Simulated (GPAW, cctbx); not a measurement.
## What do these deviations say about the bonding?

BaO, P6_3/mmc (no. 194), a = 3.8563 Å, b = 3.8563 Å, c = 6.8105 Å, α = 90.00°, β = 90.00°, γ = 120.00°.

| atom | mult. | x | y | z |
| --- | --- | --- | --- | --- |
| Ba1 | 2 | 0 | 0 | 0 |
| O1 | 2 | 1/3 | 2/3 | 1/4 |

The structure was built from the NiAs structure type, with a starting volume within about 10 % of a database entry's, and then relaxed; it need not be the stable form.

Absolute values of the static structure factors of the conventional cell from DFT (PBE, GPAW) against free spherical atoms, in electrons:

| hkl | d (Å) | free atoms | crystal |
| --- | --- | --- | --- |
| 002 | 3.405 | 83.16 | 82.33 |
| 100 | 3.340 | 89.31 | 89.05 |
| 101 | 2.998 | 10.65 | 11.43 |
| 102 | 2.384 | 93.38 | 93.66 |
| 110 | 1.928 | 91.13 | 91.20 |
| 103 | 1.877 | 7.86 | 7.91 |
| 004 | 1.703 | 86.25 | 86.17 |
| 112 | 1.678 | 69.25 | 69.17 |
| 200 | 1.670 | 73.22 | 73.13 |
| 201 | 1.622 | 6.88 | 6.86 |

**Question.** Which way does charge move, and which reflections show it best?

Project each element's phase sum on the total phase. |F| rises if density moves to atoms that scatter in phase and falls if it moves to atoms that scatter against it; the rule is for low angles, since changes of shape take over beyond. Where all elements are in phase the terms compete, and the compactness of the donor's and the acceptor's density matters too.

| hkl | Ba in phase | O in phase | change (e) | (%) |
| --- | --- | --- | --- | --- |
| 002 | +2.0 | -2.0 | -0.83 | -1.0 |
| 100 | +2.0 | -1.0 | -0.26 | -0.3 |
| 101 | 0.0 | +1.7 | +0.78 | +7.3 |
| 102 | +2.0 | +1.0 | +0.28 | +0.3 |
| 110 | +2.0 | +2.0 | +0.07 | +0.1 |
| 103 | 0.0 | +1.7 | +0.05 | +0.6 |
| 004 | +2.0 | +2.0 | -0.08 | -0.1 |
| 112 | +2.0 | -2.0 | -0.08 | -0.1 |

Low-angle reflections that set elements apart and change by more than 0.05 e: 002, 100 and 101 (103 hardly moves and tells little). The signs fit a gain of density on O and a loss on Ba. The best witness is 101, +7.3 %, where O enters with +1.7. The real-space density agrees: Voronoi charges Ba +0.34, O -0.34 e. The shortest bond, Ba–O, has Δρ = +0.01 e/Å³ at its midpoint, which with the charge transfer marks a mainly ionic contact.

Wall times of the underlying runs (BaO), on shared hosts:

| program | run | level | atoms | k-mesh | cutoff | hardware | wall time |
| --- | --- | --- | --- | --- | --- | --- | --- |
| GPAW | relaxation | PBE | 4 | 4×4×3 | 900 eV | 4 MPI ranks of Arm Neoverse N1 | 98 s |
| GPAW | SCF and density | PBE | 4 | 6×6×3 | 550 eV | 4 MPI ranks of Arm Neoverse N1 | 15 s |
| cctbx | structure factors | – | – | – | – | 1 thread of Arm Neoverse N1 | 0.41 s |

Each time is that of one step. Some steps read the files of earlier runs, which need not all be listed here.
